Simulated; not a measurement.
# Structural relaxation of random alloy of the monoclinic HfO2-TiO2 line, x = 0.3125 (96 atoms), part 3 of 4

How does random alloy of the monoclinic HfO2-TiO2 line, x = 0.3125 (96 atoms) relax, and what do bonds, charges and levels look like afterwards?

Kohn-Sham DFT, PBE, PAW (set soft_2), plane waves.

The cell: 22 Hf, 64 O and 10 Ti. The host structure and its lattice constant were typed by rule, without a check against the phase diagram. The levels lack spin–orbit coupling.

So far. Step 3 (Cell and atoms relaxed): The relaxation changed the energy by -47.7 meV/atom, and atoms moved by 0.12 Å r.m.s., 0.28 Å at most.

### 5. Single point at the relaxed geometry

One more single point at the end of the walk gives the fuller output and checks the residual forces.

The input, input.yaml:

```yaml
crystal:
  lattice:
    - [10.15737, 0.00494, -0.03527]
    - [0.00499, 10.25319, 0.0243]
    - [-1.78925, 0.0237, 10.44777]
  atoms:
    - { symbol: Hf, position: [0.13771, 0.01872, 0.10741] }
    - { symbol: Hf, position: [0.36103, 0.26954, 0.14317] }
    - { symbol: Hf, position: [0.36112, 0.4782, 0.3978] }
    - { symbol: Hf, position: [0.14519, 0.22472, 0.36404] }
    [... 86 atom lines left out ...]
    - { symbol: O, position: [0.96142, 0.84567, 0.82337] }
    - { symbol: O, position: [0.52226, 0.58461, 0.92013] }
    - { symbol: O, position: [0.71706, 0.88647, 0.72807] }
    - { symbol: O, position: [0.77677, 0.62465, 0.51343] }
    - { symbol: O, position: [0.77052, 0.62464, 0.76054] }
    - { symbol: O, position: [0.72646, 0.87561, 0.97675] }
kpoints:
  mp_grid: { grid: [2, 2, 2] }
hamiltonian:
  xc: pbe
scf:
  occupations: { method: fermi_dirac, width: 0.025 }
output:
  forces: true
  stress: true
  populations: true
  dos:
    method: { smearing: { sigma: 0.08 } }
    de: 0.05
    projected: { site_lists: { Hf: [Hf], O: [O], Ti: [Ti] } }
  eigenvalues: true
  write_density: true
  write_potential: true
  volumetric_format: npy
```

The run is started by

```sh
$ dft run input.yaml --threads 6 --pin off --max-ram 102400MiB --backend cuda --events-out ev --progress --plain --runs-dir out
```

Numbers of over 12 decimals in the logs are rounded to 6 here.

What it wrote:

```text
[...]
GPU FFT provider: cuFFT
GPU libraries: cuBLAS 13.8.2, cuFFT 12.4.0, cuSOLVER 12.3.4
Crystal: 96 atoms, lattice volume = 1087.434 Å³
Basis set: ecut = 420 eV, 21251 PW (Γ), exchange–correlation on 144×144×144 points (8 copies of the dense FFT grid, shifted against one another)
Bands: 646, of which v1, the nominal top of the filled ones, is band 538 counted from 1 (537 counted from 0)
Symmetry: 1 space group operations
[...]
k-points: 8
[...]
GPU buffer pool allocated for 373248 grid points (all kernels)
[...]
SCF iter   1: F=—  HF=-407340.564183 eV  |F-HF|=—  |Δ(HF+E_count)|=         —  Δρ=4.45e-3  dr2=2.28e-1  ethr=1.77e-3  ⟨swp⟩=5.0  Hψ=15666  notcnv=0  defer=537
[...]
SCF iter  11: F=-407340.555768 eV  HF=-407340.555768 eV  |F-HF|=2.50e-9  |Δ(HF+E_count)|=   1.86e-8  Δρ=1.68e-6  dr2=3.47e-8  ethr=9.29e-12  ⟨swp⟩=15.6  Hψ=51493  notcnv=0
SCF 1 converged in 11 iterations: F = -407340.555768 eV  dr2 = 3.47e-8
[...]
SCF converged after 11 iterations
Free energy (F): -407340.555768 eV
[...]
Internal energy: -407340.555768 eV  (E = F + TS)
E sigma→0 (E₀):  -407340.555768 eV
Fermi energy:    13.780874 eV
[...]
--- Forces (eV/Å), atoms counted from 1 ---
  atom   1  Hf    -0.00472285     0.00165729     0.00072328
  atom   2  Hf    -0.00056777    -0.00567898    -0.00719415
  atom   3  Hf    -0.00335240     0.00541312     0.00047588
  atom   4  Hf     0.00163469    -0.00117283     0.00527790
  atom   5  O     -0.00164106    -0.00335132    -0.00254108
  atom   6  O      0.00476521     0.00037383     0.00433764
  atom   7  O      0.00370499    -0.00066865     0.00044908
  atom   8  O     -0.00269716    -0.00176859    -0.00375875
  atom   9  O      0.00082391     0.00134261    -0.00098043
  atom  10  O      0.00344920    -0.00161461    -0.00069577
  atom  11  O      0.00292016    -0.00080739     0.00218316
  atom  12  O      0.00298832     0.00327682    -0.00145828
  atom  13  Ti     0.00556028    -0.00015715    -0.00009811
  atom  14  Ti    -0.00588023    -0.00563683     0.00256327
[...]
atom  95  O     -0.00025804    -0.00037648     0.00173378
  atom  96  O     -0.00216432     0.00006846    -0.00017120
  max |Σ_I F_I| component: 7.05e-5 eV/Å
--- Stress (GPa, compression-positive) ---
        0.006030       0.002064      -0.002461
        0.002064       0.000896       0.012788
       -0.002461       0.012788       0.024036
  P = ⅓ Tr σ = 0.0103 GPa (0.103 kbar)
--- Band table (eV; the first three rows and the last of 8) ---
[...]
--- Löwdin populations: 96 sites ---
  site symbol       q [e]
     0     Hf     24.5885
     1     Hf     24.5837
     2     Hf     24.5924
[...]
95      O      6.6864
  spilling = 0.002717 (of n_electrons = 1076.000000)
```

Wall time 12 s (1 × NVIDIA H100 80GB HBM3 with 6 threads of AMD EPYC 7R13 (Zen 3), shared host); peak memory 2.9 GiB; 26 s of CPU time.

That memory is the host's; the program planned up to 19.6 GiB on the GPU.

The run gave:

* free energy: -407340.5558 eV
* free energy per atom: -4243.1308 eV/atom
* SCF cycles: 11
* pressure: 0.01032 GPa
* r.m.s. force component: 0.00296 eV/Å
* longest force: 0.01264 eV/Å
* Fermi energy: 13.78 eV
* gap (highest filled to lowest empty level): 2.715 eV
* spilling of the projection: 0.002717

Löwdin charges by element and coordination (they lack the spilled electrons, 0.030 e an atom on average):

```
element  coordination  atoms  mean charge (e)  spread   least    most
     Hf           all     22             1.41  0.0066    1.40    1.43
      O           all     64           -0.656  0.0315  -0.711  -0.589
      O             3     32           -0.628  0.0164  -0.652  -0.589
      O             4     32           -0.684  0.0113  -0.711  -0.651
     Ti           all     10             1.38  0.0098    1.36    1.39
```

Density of states as counts of states in windows of 1 eV (from the Fermi level), total and the larger projections:

```
from (eV)  to (eV)  total   O p  Ti d  Hf d
      -10       -7    0.0   0.0   0.0   0.0
       -7       -6   21.8  15.1   0.9   3.8
       -6       -5   85.0  60.9   6.2  14.1
       -5       -4   68.6  53.1   4.5   7.4
       -4       -3   76.9  63.1   4.3   6.3
       -3       -2   98.1  86.8   3.5   4.9
       -2       -1   33.6  31.4   0.6   0.9
       -1        1    0.0   0.0   0.0   0.0
        1        2   28.7   3.2  23.5   1.2
        2        3   33.3   4.9  24.1   2.5
        3        4   52.5   8.2  19.0  21.6
```

Between -26 and -10 eV lie 436 more states.

The stored curve holds about 820 of the 1076 electrons; the rest, give or take the few that broadening carries across the Fermi level, lie in deeper levels below its range.

The levels nearest the highest filled one (over half full), pooled over k-points and spins:

```
level less the highest filled one (eV)  occupation
                               -0.0958           2
                               -0.0819           2
                               -0.0767           2
                               -0.0679           2
                               -0.0051           2
                                     0           2
                                  2.71           0
                                  2.73           0
                                  2.75           0
                                  2.76           0
                                  2.76           0
                                  2.76           0
```

Electrostatic potential energy in the bc plane at fractional x = 0.131, with atoms of Hf and Ti within 0.2 Å of it. With pseudopotentials it is smooth inside the atoms' cores, unlike the true potential.

Ten even steps from '0' (-27 eV) to '9' (19 eV), each cell a mean:
```
88998878899999888998878899999
99987433689999999986434789999
99984100279999999862000379999
99973000269999999850010278999
99986212479999999873001479999
99998767899999999987545789999
88899999999999878888888999998
33578999999987434689999999986
00148999999984100379999999962
00048999999973000269999999861
11368999999986212589999999974
76789999999998767899999999998
99988777899999999998777899999
99986312479999999986323689999
99973000158999999872000268999
99973000058999999862000168999
99986211378999999974101479999
99998766789999999987656789999
77889999999998878899889999988
22578999999986324689999999864
00158999999862000379999999740
10058999999861010268999999730
00368999999873001479999999852
56789999999987556789999999986
```
Columns run along b (10.3 Å; values clipped at the 3rd and 97th percentile), rows up along c (10.6 Å). Atoms in or near the plane, at fractional coordinates: Hf at (0.02, 0.11), Hf at (0.22, 0.36), Ti at (0.03, 0.61), Ti at (0.22, 0.86), Hf at (0.52, 0.10), Hf at (0.73, 0.36), Ti at (0.53, 0.61), Hf at (0.73, 0.85).

Valence density in the bc plane at fractional x = 0.131, with atoms of Hf and Ti within 0.2 Å of it. It is the smooth field of the valence electrons, not physical close to the nuclei.

Ten steps, logarithmic in the rise over the least value, from '0' (0 e/Å³) to '9' (28 e/Å³), each cell a mean:
```
01111000011110001111000112110
01111343211100001112443211100
00113676410000000125887410000
00013677510000000026998510000
00001455300000000014786310000
00001111000100000011332111100
00111110001110000111110011110
34311100001111343211100011112
67531000000013676411000000114
77630000000013677410000000015
55410000000001455200000000012
11111000001110111110000000000
01111111111110011211110001000
01112455311100001212454210000
00014798620000000125898510000
00014899620000000015898510000
00002566410000000013676310000
00001222111100000011222111100
11111110011110000111100011110
55311110001112454211100001124
98631000000025897411000000147
99730000000026998510000000148
77520000000014786410000000125
22110000001111232110000011111
```
Columns run along b (10.3 Å), rows up along c (10.6 Å). Atoms in or near the plane, at fractional coordinates: Hf at (0.02, 0.11), Hf at (0.22, 0.36), Ti at (0.03, 0.61), Ti at (0.22, 0.86), Hf at (0.52, 0.10), Hf at (0.73, 0.36), Ti at (0.53, 0.61), Hf at (0.73, 0.85).

Mean Löwdin charges: Hf +1.41, O -0.66, Ti +1.38 e. The largest share in the top eV of filled states is O p (93 % of the projected weight), and in the lowest eV of empty states Ti d (81 % of the projected weight).

Local excerpt of 13 atoms (numbers count through the whole input) about O20, picked at random; x, y, z are measured from there.

```csv
atom,x,y,z,distance (Å),bonds,Löwdin charge (e)
O20,0.00,0.00,0.00,0.00,3,-0.61
Ti16,1.14,1.33,-0.67,1.88,7,1.38
Ti87,-1.62,-1.20,-0.33,2.05,7,1.39
Hf1,0.76,-0.73,1.93,2.20,7,1.41
O10,2.28,0.37,0.97,2.51,4,-0.68
O78,-0.93,-1.81,1.48,2.52,3,-0.63
O17,0.49,0.65,-2.52,2.65,3,-0.59
O67,-0.39,2.48,-0.99,2.70,3,-0.62
O91,-0.52,-2.52,-1.03,2.77,3,-0.60
O71,-2.27,0.28,-1.60,2.79,4,-0.69
O5,-0.41,0.70,2.73,2.84,3,-0.64
O58,-2.74,0.39,0.97,2.93,4,-0.69
O48,1.84,-2.24,0.61,2.96,4,-0.68
```

The column of bonds counts only the pairs O-Hf within 2.82 Å, O-Ti within 2.98 Å; other neighbours, such as metal atoms beside each other in a compound, aren't counted, and periodic images can show an atom twice.

### 6. K-mesh 3×3×3

Large cells are often run on few k-points; this run checks whether the reference had enough.

Edit input.yaml of step 5 so:

```diff
@@ -8,3 +8,3 @@
 kpoints:
-  mp_grid: { grid: [2, 2, 2] }
+  mp_grid: { grid: [3, 3, 3] }
 hamiltonian:
@@ -22,4 +22 @@
   eigenvalues: true
-  write_density: true
-  write_potential: true
-  volumetric_format: npy
```

What it wrote:

```text
[...]
GPU FFT provider: cuFFT
GPU libraries: cuBLAS 13.8.2, cuFFT 12.4.0, cuSOLVER 12.3.4
Crystal: 96 atoms, lattice volume = 1087.434 Å³
Basis set: ecut = 420 eV, 21251 PW (Γ), exchange–correlation on 144×144×144 points (8 copies of the dense FFT grid, shifted against one another)
Bands: 646, of which v1, the nominal top of the filled ones, is band 538 counted from 1 (537 counted from 0)
Symmetry: 1 space group operations
[...]
k-points: 14 of 27 (time reversal used)
[...]
GPU buffer pool allocated for 373248 grid points (all kernels)
[...]
SCF iter   1: F=—  HF=-407340.564804 eV  |F-HF|=—  |Δ(HF+E_count)|=         —  Δρ=4.45e-3  dr2=2.28e-1  ethr=1.77e-3  ⟨swp⟩=5.0  Hψ=27409  notcnv=0  defer=926
[...]
SCF iter  10: F=—  HF=-407340.556077 eV  |F-HF|=—  |Δ(HF+E_count)|=   3.34e-7  Δρ=3.86e-6  dr2=1.79e-7  ethr=1.11e-10  ⟨swp⟩=2.0  Hψ=14607  notcnv=0  defer=1353
SCF iter  11: F=-407340.556077 eV  HF=-407340.556077 eV  |F-HF|=2.56e-9  |Δ(HF+E_count)|=   4.26e-8  Δρ=1.68e-6  dr2=3.46e-8  ethr=9.29e-12  ⟨swp⟩=9.2  Hψ=34377  notcnv=0
SCF 1 converged in 11 iterations: F = -407340.556077 eV  dr2 = 3.46e-8
[...]
SCF converged after 11 iterations
Free energy (F): -407340.556077 eV
[...]
Internal energy: -407340.556077 eV  (E = F + TS)
E sigma→0 (E₀):  -407340.556077 eV
Fermi energy:    13.777159 eV
[...]
Σ components = -407340.556077   (vs F -407340.556077, Δ=0.00e0)
--- Forces (eV/Å), atoms counted from 1 ---
  atom   1  Hf    -0.00479662     0.00165116     0.00074162
  atom   2  Hf    -0.00047776    -0.00569270    -0.00715563
  atom   3  Hf    -0.00322867     0.00540507     0.00048598
  atom   4  Hf     0.00153327    -0.00115868     0.00526035
[...]
atom  96  O     -0.00221089     0.00001020    -0.00015747
  max |Σ_I F_I| component: 6.96e-5 eV/Å
--- Stress (GPa, compression-positive) ---
        0.004933       0.002211      -0.002261
        0.002211       0.002697       0.012740
       -0.002261       0.012740       0.025180
  P = ⅓ Tr σ = 0.0109 GPa (0.109 kbar)
--- Band table (eV; the first three rows and the last of 14) ---
[...]
--- Löwdin populations: 96 sites ---
  site symbol       q [e]
     0     Hf     24.5885
     1     Hf     24.5837
     2     Hf     24.5924
[...]
95      O      6.6864
  spilling = 0.002717 (of n_electrons = 1076.000000)
```

It took 20 s on 1 × NVIDIA H100 80GB HBM3 with 6 threads; peak memory 2.9 GiB; 53 s of CPU time.

That memory is the host's; the program planned up to 31.1 GiB on the GPU.

Geometry and reference: those of the single point at the relaxed geometry.

Forces differ from those of the single point at the relaxed geometry by 0.062 meV/Å r.m.s. It took 20 s and 11 cycles; the reference's time can't be set against it, since the two runs asked for unlike analyses.

### 7. Coarser k-mesh (Γ alone)

 Besides, the k-mesh goes from 2×2×2 to 1×1×1.

Edit input.yaml of step 6 so:

```diff
@@ -8,3 +8,3 @@
 kpoints:
-  mp_grid: { grid: [3, 3, 3] }
+  mp_grid: { grid: [1, 1, 1] }
 hamiltonian:
```

What it wrote:

```text
[...]
GPU FFT provider: cuFFT
GPU libraries: cuBLAS 13.8.2, cuFFT 12.4.0, cuSOLVER 12.3.4
Crystal: 96 atoms, lattice volume = 1087.434 Å³
Basis set: ecut = 420 eV, 21251 PW (Γ), exchange–correlation on 144×144×144 points (8 copies of the dense FFT grid, shifted against one another)
Bands: 646, of which v1, the nominal top of the filled ones, is band 538 counted from 1 (537 counted from 0)
Symmetry: 1 space group operations
[...]
k-points: 1
[...]
GPU buffer pool allocated for 373248 grid points (all kernels)
[...]
SCF iter   1: F=—  HF=-407340.330151 eV  |F-HF|=—  |Δ(HF+E_count)|=         —  Δρ=4.39e-3  dr2=2.25e-1  ethr=1.77e-3  ⟨swp⟩=5.0  Hψ=1979  notcnv=0  defer=69
[...]
SCF iter  10: F=—  HF=-407340.323540 eV  |F-HF|=—  |Δ(HF+E_count)|=   3.77e-7  Δρ=3.88e-6  dr2=1.82e-7  ethr=1.01e-10  ⟨swp⟩=2.0  Hψ=1032  notcnv=0  defer=97
SCF iter  11: F=-407340.323540 eV  HF=-407340.323540 eV  |F-HF|=4.83e-9  |Δ(HF+E_count)|=   4.39e-8  Δρ=1.62e-6  dr2=3.23e-8  ethr=9.29e-12  ⟨swp⟩=10.0  Hψ=2493  notcnv=0
SCF 1 converged in 11 iterations: F = -407340.323540 eV  dr2 = 3.23e-8
[...]
SCF converged after 11 iterations
Free energy (F): -407340.323540 eV
[...]
Internal energy: -407340.323540 eV  (E = F + TS)
E sigma→0 (E₀):  -407340.323540 eV
Fermi energy:    13.794420 eV
[...]
Σ components = -407340.323540   (vs F -407340.323540, Δ=0.00e0)
--- Forces (eV/Å), atoms counted from 1 ---
  atom   1  Hf    -0.01767012     0.01217242    -0.00432844
  atom   2  Hf     0.01185257     0.00765876    -0.00551080
  atom   3  Hf     0.00212088    -0.01171570     0.00939889
  atom   4  Hf    -0.01630682    -0.01063045     0.00062173
[...]
atom  96  O     -0.00149585    -0.00075091    -0.00241234
  max |Σ_I F_I| component: 6.36e-5 eV/Å
--- Stress (GPa, compression-positive) ---
       -0.010638       0.001541      -0.059512
        0.001540      -0.044253       0.007680
       -0.059512       0.007680       0.192785
  P = ⅓ Tr σ = 0.0460 GPa (0.460 kbar)
--- Band table (eV) ---
[...]
--- Löwdin populations: 96 sites ---
  site symbol       q [e]
     0     Hf     24.5851
     1     Hf     24.5803
     2     Hf     24.5894
[...]
95      O      6.6879
  spilling = 0.002716 (of n_electrons = 1076.000000)
```

The job ended after 8.6 s (1 × NVIDIA H100 80GB HBM3 with 6 threads; peak memory 1.2 GiB).

That memory is the host's; the program planned up to 4.5 GiB on the GPU.

Geometry and reference: those of the single point at the relaxed geometry.

Forces differ from those of the single point at the relaxed geometry by 8.1 meV/Å r.m.s.; the energy by +2.4 meV/atom, the pressure by +0.036 GPa and the gap by +0.013 eV.

(Part 3 of 4 ends here.)

[Logs are printed without paths, hosts, clocks, repeated set-up lines and the standing remarks that a program may print on its own settings, such as how far it seeks lower states.]

[Hosts, paths, dates, database ids (printed as entryN), source tags and the programs' standing remarks are cut or masked in the printed files.]
